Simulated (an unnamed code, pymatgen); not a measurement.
# What cell gives these lines?

A single-phase powder gives the lines below with X-rays of λ = 1.2398 Å. It contains As, Zn and Fe.

Calculated pattern (pymatgen): kinematic powder X-ray diffraction, neutral independent atoms without anomalous dispersion, Lorentz-polarisation factor of an unpolarised beam without monochromator, no thermal factor. Listed are lines of intensity 2 or more between 10° and 55°.

```tsv
2θ (°)	d (Å)	I
15.525	4.5897	12.4
19.605	3.6410	9.5
25.538	2.8047	23.6
29.651	2.4227	100.0
30.024	2.3932	84.9
36.429	1.9832	89.5
39.816	1.8205	3.5
40.856	1.7761	42.4
41.702	1.7416	2.5
43.687	1.6661	22.9
47.651	1.5346	48.9
52.469	1.4023	28.1
54.975	1.3431	19.0
```

**Task.** Index the lines, give the cell and say what the absences tell of the space group.

The lines index on tetragonal axes, where 1/d² = (h² + k²)/a² + l²/c². Least squares over the listed lines gives 1/a² = 0.063563 and 1/c² = 0.011868 Å⁻².

```
2θ (°)  1/d² obs  hkl  1/d² calc
15.525   0.04747  002    0.04747
19.605   0.07543  101    0.07543
25.538   0.12712  110    0.12713
29.651   0.17038  103    0.17038
30.024   0.17459  112    0.17460
36.429   0.25425  200    0.25425
39.816   0.30173  202    0.30173
40.856   0.31702  114    0.31702
41.702   0.32969  211    0.32969
43.687   0.36026  105    0.36026
47.651   0.42464  213    0.42463
52.469   0.50850  220    0.50851
54.975   0.55438  116    0.55438
```

Cell: a = 3.9664 Å, c = 9.1793 Å; volume 144.4 Å³.

All indices obey h+k+l=2n, so the lattice is body-centred (I). The space group sets no further condition on zones or rows. Absences alone leave I4, I-4, I4/m, I422, I4mm, I-4m2, I-42m and I4/mmm; intensities must choose among them.

The lines alone don't give the cell's content. In the model, 2 formula units of ZnFe2As2 fill the cell, 14.4 Å³ a site, density 7.52 g/cm³.

Structure used (ZnFe2As2, I4/mmm (no. 139)):

| site | atom | x | y | z |
| --- | --- | --- | --- | --- |
| 4e | As | 1/2 | 1/2 | 0.1303 |
| 2a | Zn | 0 | 0 | 0 |
| 4d | Fe | 0 | 1/2 | 1/4 |

The structure is made up (other elements in a known structure type) and was relaxed with DFT (PBEsol) in that symmetry; it need not be stable.

Measured cost of the runs behind these results (ZnFe2As2), all on 4 threads of Arm Neoverse V2, shared host:

| program | run | level | atoms | k-mesh | cutoff | wall time |
| --- | --- | --- | --- | --- | --- | --- |
| pymatgen | X-ray powder pattern | – | – | – | – | 1.2 s |
| unnamed code | cell relaxation | PBEsol, spin-polarised | 5 | 11×11×11 | 420 eV | 3.2 min |

[Logs are printed without paths, hosts, clocks, repeated set-up lines and the standing remarks that a program may print on its own settings, such as how far it seeks lower states.]

[A formula made up here can match a known compound.]
